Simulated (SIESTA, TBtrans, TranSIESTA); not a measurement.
# furandithiolate between two C chains: current against bias, fitted and tested on a withheld row

System: furandithiolate between two C chains, 20 C, 2 S, 2 H and 1 O in the cell. Cell as run: a = 13.037, b = 9.000, c = 27.797 Å, angles 90.0, 90.0, 90.0°, 25 atoms.

Method: PBEsol, numerical atomic orbitals (DZP), PseudoDojo norm-conserving files converted to PSML; open system by non-equilibrium Green functions (SIESTA 5.4.2, TranSIESTA 5.4.2 and TBtrans 5.4.2). The geometry stands as built, unrelaxed; at zero bias the first case bears forces up to 4.1 eV/Å on atoms away from the electrode layers.

Current through one cell, both spins, from the zero-bias transmission.

Computed values, one withheld:

```csv
bias (V),current (μA)
0,0.00
0.25,9.67
0.5,17.73
0.75,26.15
1,35.19
1.25,?
1.5,55.46
```

**Question.** Fit the rows given and predict the current at bias = 1.25 V.

**Law.** With a transmission fixed at zero bias and a window split evenly, the current is odd in the bias: the first term is the conductance and the next ones follow the change of the transmission across the window. In symbols, I = c1 V + c3 V³ + c5 V⁵, with current in μA.

**Fit.** Least squares on 5 rows gives c1 = 36.432, c3 = -2.7913 and c5 = 1.3496.

| bias (V) | computed | fit | computed − fit |
| --- | --- | --- | --- |
| 0.25 | 9.67 | 9.066 | 0.604 |
| 0.5 | 17.73 | 17.909 | -0.179 |
| 0.75 | 26.15 | 26.467 | -0.317 |
| 1 | 35.19 | 34.990 | 0.200 |
| 1.5 | 55.46 | 55.476 | -0.016 |

In this fit the linear term is a conductance of 0.47 G₀ (G₀ = 77.48 μS).

**Prediction.** At bias = 1.25 V the law predicts 44.207 μA. The computed value is 44.95 μA, 0.743 above the prediction (1.7 % of it). The row lies between fitted rows, so this is an interpolation. The miss is 2.3 times the rms residual of the fit, 0.328.

Wall times in the study that this comes from, which may hold more runs than are used here (TBtrans, transmission, PBEsol, H2C20S2O, 25 atoms, k-mesh 1×1×2, basis DZP, transverse mesh 1×1): 6 runs, 3.1 s each, on 4 MPI ranks of Arm Neoverse V1, shared host.

Each time is that of one step. Some steps read the files of earlier runs, which need not all be listed here.

[Logs are printed without paths, hosts, clocks, repeated set-up lines and the standing remarks that a program may print on its own settings, such as how far it seeks lower states.]

[Hosts, paths, dates, database ids (printed as entryN), source tags and the programs' standing remarks are cut or masked in the printed files.]
